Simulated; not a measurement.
# SiC/GaN/TiB2: a contact from a semiconductor to a metal, part 4 of 5

Aim: where the metal's Fermi level sits in the semiconductor's gap in SiC/GaN/TiB2, and what the stack passes. The semiconductor is SiC zinc blende(111), undoped, with its far face capped by hydrogen, and the metal is TiB2 AlB2(0001), with GaN zinc blende(111) between them (whole bilayers). After relaxation the nearest pair at the metal is Ti–Ga at 2.99 Å, at a slant. The common net has a side of 3.097 Å, which strains the semiconductor by +0.0 %, the layer between by -3.7 % and the metal by +2.2 %, against typed lattice constants near PBE's. The first steps treat the bulk crystals alone.

PBE DFT, plane waves, PAW files (the session's first sound run).

So far, channels of the lower lead: step 5 (T(E) from the semiconductor into the metal, atomic planes …) 0.0278.

### Step 6. The contact's transmission, atomic planes in the barrier 6, gap between the electrodes 10.39 Å

Level of this step: PBE DFT, plane waves, PAW files; ballistic transmission by layer matching between semi-infinite leads.

System of this step: SiC/GaN/TiB2. The cell holds 39 atoms: 7 C, 7 Si, 3 N, 3 Ga, 6 Ti, 12 B and 1 H. Cell: a = 3.097 Å, b = 3.097 Å, c = 58.763 Å, α = 90.0°, β = 90.0°, γ = 120.0°. Regions: left electrode, 14 atoms (7 C and 7 Si); barrier, 6 atoms (3 N and 3 Ga); right electrode, 18 atoms (6 Ti and 12 B). Vacuum lies along c.

A thicker layer between them.

Input file input.yaml:

```yaml
crystal:
  lattice:
    - [3.097, 0.0, 0.0]
    - [-1.5485, 2.6820806755, 0.0]
    - [0.0, 0.0, 58.7634726693]
  atoms:
    - { symbol: C, position: [0.66666667, 0.33333333, 0.1378407305] }
    - { symbol: Si, position: [0.0, 0.0, 0.1485975716] }
    - { symbol: C, position: [0.0, 0.0, 0.1808720953] }
    - { symbol: Si, position: [0.33333333, 0.66666667, 0.1916289364] }
    - { symbol: C, position: [0.33333333, 0.66666667, 0.2239034602] }
    - { symbol: Si, position: [0.66666667, 0.33333333, 0.2346603012] }
    - { symbol: C, position: [0.66666667, 0.33333333, 0.266934825] }
    - { symbol: Si, position: [0.0, 0.0, 0.277691666] }
    - { symbol: C, position: [0.0, 0.0, 0.3099661898] }
    - { symbol: Si, position: [0.33333333, 0.66666667, 0.3207230309] }
    - { symbol: C, position: [0.33333333, 0.66666667, 0.3529975546] }
    - { symbol: Si, position: [0.66666667, 0.33333333, 0.3637543957] }
    - { symbol: C, position: [0.66666667, 0.33333333, 0.396256336] }
    - { symbol: Si, position: [0.0, 0.0, 0.4065218061] }
    - { symbol: "N", position: [0.0, 0.0, 0.4368133987] }
    - { symbol: Ga, position: [0.33333333, 0.66666667, 0.4502693057] }
    - { symbol: "N", position: [0.33333333, 0.66666667, 0.4825042474] }
    - { symbol: Ga, position: [0.66666667, 0.33333333, 0.4958320564] }
    - { symbol: "N", position: [0.66666667, 0.33333333, 0.5281746385] }
    - { symbol: Ga, position: [0.0, 0.0, 0.5425730789] }
    - { symbol: Ti, position: [0.33333333, 0.66666667, 0.5833439561] }
    - { symbol: B, position: [0.66666667, 0.33333333, 0.6088811484] }
    - { symbol: B, position: [0.0, 0.0, 0.6090922678] }
    - { symbol: Ti, position: [0.33333333, 0.66666667, 0.6363119608] }
    - { symbol: B, position: [0.66666667, 0.33333333, 0.6634860075] }
    - { symbol: B, position: [0.0, 0.0, 0.6634860075] }
    - { symbol: Ti, position: [0.33333333, 0.66666667, 0.6906600542] }
    - { symbol: B, position: [0.66666667, 0.33333333, 0.7178341009] }
    - { symbol: B, position: [0.0, 0.0, 0.7178341009] }
    - { symbol: Ti, position: [0.33333333, 0.66666667, 0.7450081476] }
    - { symbol: B, position: [0.66666667, 0.33333333, 0.7721821943] }
    - { symbol: B, position: [0.0, 0.0, 0.7721821943] }
    - { symbol: Ti, position: [0.33333333, 0.66666667, 0.799356241] }
    - { symbol: B, position: [0.66666667, 0.33333333, 0.8265302877] }
    - { symbol: B, position: [0.0, 0.0, 0.8265302877] }
    - { symbol: Ti, position: [0.33333333, 0.66666667, 0.8537043344] }
    - { symbol: B, position: [0.66666667, 0.33333333, 0.880878381] }
    - { symbol: B, position: [0.0, 0.0, 0.880878381] }
    - { symbol: H, position: [0.66666667, 0.33333333, 0.119121619] }
kpoints:
  mp_grid: { grid: [12, 12, 1] }
scf:
  occupations: { method: fermi_dirac, width: 0.1 }
  max_iter: 150
hamiltonian:
  xc: pbe
efield:
  axis: 3
  dipole_correction: true
output:
  transmission:
    kmesh: [18, 18]
    e_range: [-2.5, 2.5]
    de: 0.05
    leads: [[5, 7], [29, 32]]
  dos: { projected: true, e_range: [-6, 5], de: 0.05 }
  write_potential: true
  write_density: true
  volumetric_format: npy
```

The run is started by

```
$ dft run input.yaml --threads 4 --pin off --max-ram 16384MiB --backend cpu --events-out ev --progress --plain --runs-dir out
```

Numbers of over 12 decimals in the logs are rounded to 6 here.

The program printed:

```text
[...]
Crystal: 39 atoms, lattice volume = 488.113 Å³
Basis set: ecut = 420 eV, 9485 PW (Γ)
Bands: 149, of which v1, the nominal top of the filled ones, is band 110 counted from 1 (109 counted from 0)
Symmetry: 6 space group operations
[...]
k-points: 19 of 144 (time reversal used)
[...]
SCF iter   1: F=—  HF=-35614.603563 eV  |F-HF|=—  |Δ(HF+E_count)|=         —  Δρ=6.55e-3  dr2=1.18e1  ethr=1.77e-3  p=-0.118 e·Å  D=-4.37e-2 V/Å  ΔV_dip=2.57 eV  dr2_dipole=7.56e0  V_vac-E_F(+/−)=5.95/3.38 eV  ⟨swp⟩=10.5  Hψ=16031  notcnv=0  defer=96
[...]
SCF iter  17: F=-35614.338778 eV  HF=-35614.338778 eV  |F-HF|=5.51e-9  |Δ(HF+E_count)|=  4.15e-10  Δρ=8.35e-7  dr2=9.84e-9  ethr=4.57e-11  p=-0.158 e·Å  D=-5.86e-2 V/Å  ΔV_dip=3.44 eV  dr2_dipole=1.61e-10  V_vac-E_F(+/−)=6.18/2.74 eV  ⟨swp⟩=21.9  Hψ=10793  notcnv=0
[...]
SCF 1 converged in 17 iterations: F = -35614.338778 eV  dr2 = 9.84e-9
[...]
transmission: 164 of 1628 steps passed
transmission: 328 of 1628 steps passed
[...]
transmission: 1628 of 1628 steps passed
[...]
SCF converged after 17 iterations
Free energy (F): -35614.338778 eV
[...]
Internal energy: -35614.174986 eV  (E = F + TS)
E sigma→0 (E₀):  -35614.256882 eV
Entropy (-TS):   -0.163792 eV (-4.200 meV/atom)
Fermi energy:    8.647759 eV
Dipole field:    D = -0.058571 V/Å  (p = -0.157994 e·Å, saw-weighted, corrected)
Work function:   Φ+ = 6.1765 eV (in doubt: plateau slope 1.6e-2 eV/Å)   Φ− = 2.7363 eV
[...]
--- Band table (eV; the first three rows and the last of 19) ---
  k-point 0: bands = [... 106 lower, 8.6529, 8.6529, 8.7129, 8.7129, 9.0499, 9.1121, 9.1121, 9.3902, ... 35 higher]
  k-point 1: bands = [... 106 lower, 8.6135, 8.6964, 8.8398, 8.9331, 9.0791, 9.2387, 9.2879, 9.3497, ... 35 higher]
  k-point 2: bands = [... 106 lower, 8.1272, 8.1549, 8.3669, 9.0679, 9.2709, 9.3506, 9.4324, 9.6023, ... 35 higher]
  k-point 18: bands = [... 106 lower, 6.9546, 7.3969, 8.5501, 8.9939, 8.9939, 9.8816, 10.2884, 10.3273, ... 35 higher]
--- Transmission ---
  basis      : 73 plane waves across, 44 finite elements along
  points     : 37, standing for a mesh of 18 x 18
[...]
channels       : 2.777778e-2 a spin
[...]
slowest decay  : 0.0643 /Å at (0.4444, 0.0556)
[...]
channels       : 1.944444e-1 a spin
[...]
slowest decay  : 0.0092 /Å at (0.3889, 0.1667)
  junction   : crystal 0 to crystal 1, 16.95 to 42.28 Å
    transmission   : 0.000000e0 a spin
[...]
```

Run time: 3.5 min. Hardware: 4 threads of Arm Neoverse V2, shared host; peak memory 2.8 GiB; 14 min of CPU time.

This step gave:

```
free energy                      : -35614.3388 eV
Fermi energy                     : 8.648 eV
potential step in the lower lead : 121.8 meV
potential step in the upper lead : 112.4 meV
```

One spin. Transmission, zone mean against energy, zero at the Fermi level:

energy (eV), transmission, zone mean and a bar:
```
   -2.400     0.0041 ##
   -2.200     0.0013 #
   -2.000     0.0009 
   -1.800     0.0053 ##
   -1.600     0.0046 ##
   -1.400     0.0000 
   -1.200     0.0000 
   -1.000     0.0000 
   -0.800     0.0000 
   -0.600     0.0000 
   -0.400     0.0000 
   -0.200     0.0000 
    0.000     0.0000 
    0.200     0.0000 
    0.400     0.0000 
    0.600     0.0005 
    0.700     0.0181 #######
    0.800     0.0019 #
    0.950     0.0144 ######
    1.000     0.0062 ##
    1.200     0.0030 #
    1.400     0.0025 #
    1.600     0.0039 ##
    1.800     0.0087 ###
    2.000     0.0170 #######
    2.200     0.0396 ################
    2.400     0.0761 ##############################
```

One spin. The open channels, zone mean by energy, zero at the Fermi level:

```
energy (eV)  lower lead  upper lead
     -2.400       0.769       0.883
     -2.200       0.620       0.790
     -2.000       0.435       0.781
     -1.800       0.287       0.725
     -1.600      0.0648       0.744
     -1.400           0       0.880
     -1.200           0       0.843
     -1.000           0       0.731
     -0.800           0       0.676
     -0.600           0       0.639
     -0.400           0       0.299
     -0.200           0       0.269
      0.000      0.0278       0.194
      0.200      0.0648       0.509
      0.400       0.120       0.694
      0.600       0.176       0.830
      0.800       0.213       0.960
      1.000       0.306        1.03
      1.200       0.343        1.20
      1.400       0.361        1.41
      1.600       0.472        1.54
      1.800       0.565        1.64
      2.000       0.602        1.85
      2.200       0.639        2.02
      2.400       0.843        1.98
```

Projected DOS an atom over height of the atomic layer and energy from the Fermi level. Layers: H C Si C Si C Si C Si C Si C Si C Si N Ga N Ga N Ga Ti B2 Ti B2 Ti B2 Ti B2 Ti B2 Ti B2; projections on atoms miss part of the total, and the computed bands can run out at the top of the range; a column is the mean of 3 neighbouring layers, the last of those left over.

Ten even steps from '0' (0.00 states/eV) to '9' (1.89 states/eV), each cell a mean:
```
11111111121
11111112231
11111114232
11211116245
00011118595
00000106584
00001004352
00000004231
00000005120
00000002011
00000001012
00000002111
00000023122
00000023122
11110122122
13221112332
13231212222
13232321222
13232321211
13232311111
12122311111
11122201101
```
Columns: height of the atomic layer (Å) from 7.94 to 50.2 (not evenly spaced); rows upwards: energy from the Fermi level (eV) from -6 to 5.

The semiconductor's channels close between -1.55 and -0.15 eV. In the worse lead the potential repeats within 122 meV, which the program flags as too much for a lead, so a field runs through the lead, as a polar stacking gives, or the lead is short. At one or more of this run's solves the program warned of density in the dipole ramp over its bound, where dipole, forces and levels can be off.

### Step 7. The contact's transmission, atomic planes in the barrier 8, gap between the electrodes 13.07 Å

System of this step: SiC/GaN/TiB2. The cell holds 41 atoms: 7 C, 7 Si, 4 N, 4 Ga, 6 Ti, 12 B and 1 H. Cell: a = 3.097 Å, b = 3.097 Å, c = 61.447 Å, α = 90.0°, β = 90.0°, γ = 120.0°. Regions: left electrode, 14 atoms (7 C and 7 Si); barrier, 8 atoms (4 N and 4 Ga); right electrode, 18 atoms (6 Ti and 12 B). Vacuum lies along c.

A thicker layer between them.

Input file input.yaml:

```yaml
crystal:
  lattice:
    - [3.097, 0.0, 0.0]
    - [-1.5485, 2.6820806755, 0.0]
    - [0.0, 0.0, 61.447223446]
  atoms:
    - { symbol: C, position: [0.66666667, 0.33333333, 0.1318204395] }
    - { symbol: Si, position: [0.0, 0.0, 0.1421074679] }
    - { symbol: C, position: [0.0, 0.0, 0.1729723791] }
    - { symbol: Si, position: [0.33333333, 0.66666667, 0.1832594076] }
    - { symbol: C, position: [0.33333333, 0.66666667, 0.2141243188] }
    - { symbol: Si, position: [0.66666667, 0.33333333, 0.2244113472] }
    - { symbol: C, position: [0.66666667, 0.33333333, 0.2552762584] }
    - { symbol: Si, position: [0.0, 0.0, 0.2655632869] }
    - { symbol: C, position: [0.0, 0.0, 0.2964281981] }
    - { symbol: Si, position: [0.33333333, 0.66666667, 0.3067152265] }
    - { symbol: C, position: [0.33333333, 0.66666667, 0.3375801377] }
    - { symbol: Si, position: [0.66666667, 0.33333333, 0.3478671662] }
    - { symbol: C, position: [0.66666667, 0.33333333, 0.3789495613] }
    - { symbol: Si, position: [0.0, 0.0, 0.3887666798] }
    - { symbol: "N", position: [0.0, 0.0, 0.4177352658] }
    - { symbol: Ga, position: [0.33333333, 0.66666667, 0.4306034765] }
    - { symbol: "N", position: [0.33333333, 0.66666667, 0.4614305344] }
    - { symbol: Ga, position: [0.66666667, 0.33333333, 0.474176242] }
    - { symbol: "N", position: [0.66666667, 0.33333333, 0.505106239] }
    - { symbol: Ga, position: [0.0, 0.0, 0.5178519465] }
    - { symbol: "N", position: [0.0, 0.0, 0.5487819435] }
    - { symbol: Ga, position: [0.33333333, 0.66666667, 0.562551522] }
    - { symbol: Ti, position: [0.66666667, 0.33333333, 0.6015417024] }
    - { symbol: B, position: [0.0, 0.0, 0.6259635398] }
    - { symbol: B, position: [0.33333333, 0.66666667, 0.6261654385] }
    - { symbol: Ti, position: [0.66666667, 0.33333333, 0.6521962922] }
    - { symbol: B, position: [0.0, 0.0, 0.6781834932] }
    - { symbol: B, position: [0.33333333, 0.66666667, 0.6781834932] }
    - { symbol: Ti, position: [0.66666667, 0.33333333, 0.7041706943] }
    - { symbol: B, position: [0.0, 0.0, 0.7301578953] }
    - { symbol: B, position: [0.33333333, 0.66666667, 0.7301578953] }
    - { symbol: Ti, position: [0.66666667, 0.33333333, 0.7561450964] }
    - { symbol: B, position: [0.0, 0.0, 0.7821322975] }
    - { symbol: B, position: [0.33333333, 0.66666667, 0.7821322975] }
    - { symbol: Ti, position: [0.66666667, 0.33333333, 0.8081194985] }
    - { symbol: B, position: [0.0, 0.0, 0.8341066996] }
    - { symbol: B, position: [0.33333333, 0.66666667, 0.8341066996] }
    - { symbol: Ti, position: [0.66666667, 0.33333333, 0.8600939006] }
    - { symbol: B, position: [0.0, 0.0, 0.8860811017] }
    - { symbol: B, position: [0.33333333, 0.66666667, 0.8860811017] }
    - { symbol: H, position: [0.66666667, 0.33333333, 0.1139188983] }
kpoints:
  mp_grid: { grid: [12, 12, 1] }
scf:
  occupations: { method: fermi_dirac, width: 0.1 }
  max_iter: 150
hamiltonian:
  xc: pbe
efield:
  axis: 3
  dipole_correction: true
output:
  transmission:
    kmesh: [18, 18]
    e_range: [-2.5, 2.5]
    de: 0.05
    leads: [[5, 7], [31, 34]]
  dos: { projected: true, e_range: [-6, 5], de: 0.05 }
  write_potential: true
  write_density: true
  volumetric_format: npy
```

The program printed:

```text
[...]
Crystal: 41 atoms, lattice volume = 510.405 Å³
Basis set: ecut = 420 eV, 9901 PW (Γ)
Bands: 160, of which v1, the nominal top of the filled ones, is band 119 counted from 1 (118 counted from 0)
Symmetry: 6 space group operations
[...]
k-points: 19 of 144 (time reversal used)
[...]
points     : 37, standing for a mesh of 18 x 18
[...]
channels       : 2.777778e-2 a spin
[...]
slowest decay  : 0.0625 /Å at (0.4444, 0.0556)
[...]
channels       : 1.944444e-1 a spin
[...]
slowest decay  : 0.0098 /Å at (0.3889, 0.1667)
  junction   : crystal 0 to crystal 1, 16.95 to 44.97 Å
    transmission   : 0.000000e0 a spin
[...]
[key lines of the parts left out:]
SCF converged after 15 iterations
Free energy (F): -39782.090947 eV
Fermi energy:    8.803397 eV
Dipole field:    D = -0.056096 V/Å  (p = -0.158229 e·Å, saw-weighted, corrected)
Work function:   Φ+ = 6.1749 eV (in doubt: plateau slope 4.0e-2 eV/Å)   Φ− = 2.7319 eV
```

The job ended after 3.7 min (4 threads; peak memory 3.1 GiB).

The semiconductor's channels close between -1.55 and -0.15 eV. In the worse lead the potential repeats within 129 meV, which the program flags as too much for a lead, so a field runs through the lead, as a polar stacking gives, or the lead is short. At one or more of this run's solves the program warned of density in the dipole ramp over its bound, where dipole, forces and levels can be off.

### Step 8. The series together

Times are for 4 threads of Arm Neoverse V2, shared host. The series side by side:

```
no.  gap between the electrodes (Å)  potential step in the lower lead (meV)     time  memory (GiB)
  1                            7.71                                    91.1  3.2 min           2.5
  2                           10.39                                   121.8  3.5 min           2.8
  3                           13.07                                   129.3  3.7 min           3.1
```

The runs together. The transmission, zone mean by energy, zero at the Fermi level:

```
energy (eV)     7.71    10.39    13.07
     -2.400   0.0117  0.00408  0.00833
     -2.200  0.00802  0.00132   6.3e-4
     -2.000  0.00583   9.0e-4  0.00102
     -1.800   0.0122  0.00527   5.9e-4
     -1.650   0.0226  0.00446   6.5e-4
     -1.600   0.0143  0.00461   4.0e-4
     -1.400        0        0        0
     -1.200        0        0        0
     -1.000        0        0        0
     -0.800        0        0        0
     -0.600        0        0        0
     -0.400        0        0        0
     -0.200        0        0        0
      0.000        0        0        0
      0.200        0        0        0
      0.400        0        0        0
      0.600  0.00120   5.3e-4   5.3e-5
      0.700  0.00343   0.0181  0.00167
      0.750  0.00272  0.00691   0.0423
      0.800  0.00186  0.00195  0.00183
      1.000  0.00858  0.00623  0.00187
      1.200  0.00754  0.00299   8.2e-4
      1.400  0.00708  0.00254   9.6e-4
      1.600   0.0140  0.00390  0.00143
      1.800   0.0210  0.00870  0.00371
      2.000   0.0344   0.0170   0.0166
      2.200   0.0484   0.0396   0.0353
      2.350   0.0708   0.0722   0.0460
      2.400   0.0848   0.0761   0.0417
```

[end of part 4 of 5]

[Logs are printed without paths, hosts, clocks, repeated set-up lines and the standing remarks that a program may print on its own settings, such as how far it seeks lower states.]

[Hosts, paths, dates, database ids (printed as entryN), source tags and the programs' standing remarks are cut or masked in the printed files.]
